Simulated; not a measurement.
**RbH (model cell, started as wurtzite): phonons and vibrational spectra**

It takes space group P6_3/mmc (No. 194, hexagonal). Conventional cell: a = 4.955 Å, b = 4.955 Å, c = 5.890 Å, α = 90.00°, β = 90.00°, γ = 120.00°. Nearest to Rb lie 5 H at 2.86 to 2.94 Å. Nearest to H lie 5 Rb at 2.86 to 2.94 Å. Farther neighbours are not listed.

```
Rb H
1.0
     4.95458    0.00000    0.00000
    -2.47729    4.29079    0.00000
     0.00000    0.00000    5.88996
Rb H
2 2
Direct
  0.33333 0.66667 0.93750
  0.66667 0.33333 0.43750
  0.33333 0.66667 0.43750
  0.66667 0.33333 0.93750
```

| Quantity | Value |
| --- | --- |
| method | DFT PBEsol, scalar-relativistic, plane waves, PAW |
| program | unnamed code |
| settings of one run | cutoff 420 eV, 6×6×4 k-mesh, 2×2×2 q-mesh, fixed occupations |
| cost | 2 runs, 88 s in all on 4 threads of Intel Xeon Platinum 8488C (Sapphire Rapids), shared host (the runs of this entry) |
| notes | The structure was built from a prototype and need not be the compound’s stable phase. The program’s warnings: phonon interpolation lacks quadrupole term. The relaxed cell left the space group of the starting entry, even within 0.1 Å, so it may not be the phase that the entry, or a measurement on it, describes. The program warns that the interpolation holds no quadrupole term, so branches close to Γ can be off in this crystal. The starting cell was built on a prototype and not taken from a measurement, so the phase need not exist. With the macroscopic field of the longitudinal modes the top of the zone-centre spectrum lies at 728 cm⁻¹, against 568 cm⁻¹ without it. These are harmonic frequencies at zero temperature: anharmonic shifts, linewidths and thermal expansion are left out. |
| space group (within 0.01 Å) | P6_3/mmc |
| volume per atom | 31.3 Å³ |
| gap on the k-mesh | 3.15 eV |
| highest optical mode at the zone centre (no LO-TO term) | 568 cm⁻¹ |
| top of the zone-centre spectrum with the field | 728 cm⁻¹ |
| lowest optical zone-centre mode | 54.7 cm⁻¹ |
| mean high-frequency dielectric constant | 2.54 |
| mean static dielectric constant | 5.67 |
| largest Born charge (third of the trace) | 0.956 e |
| lowest mode on the q mesh (acoustic modes at Γ apart) | 20.2 cm⁻¹ |
| highest frequency on the path or at a solved wavevector | 728 cm⁻¹ |
| zero-point energy per atom | 57.9 meV |
| heat capacity at 300 K | 19.4 J/(mol atoms K) |
| vibrational entropy at 300 K | 32.3 J/(mol atoms K) |
| Debye temperature (second moment) | 751 K |
| imaginary modes on the 2×2×2 q mesh | none |

The structure is a minimum as far as tested: no mode is imaginary at the 4 irreducible wavevectors of the 2×2×2 mesh, and the softest away from the acoustic zeros lies at 20 cm⁻¹. Without the field, the optical modes at Γ span 55 to 568 cm⁻¹.

[Logs are printed without paths, hosts, clocks, repeated set-up lines and the standing remarks that a program may print on its own settings, such as how far it seeks lower states.]

[Hosts, paths, dates, database ids (printed as entryN), source tags and the programs' standing remarks are cut or masked in the printed files.]
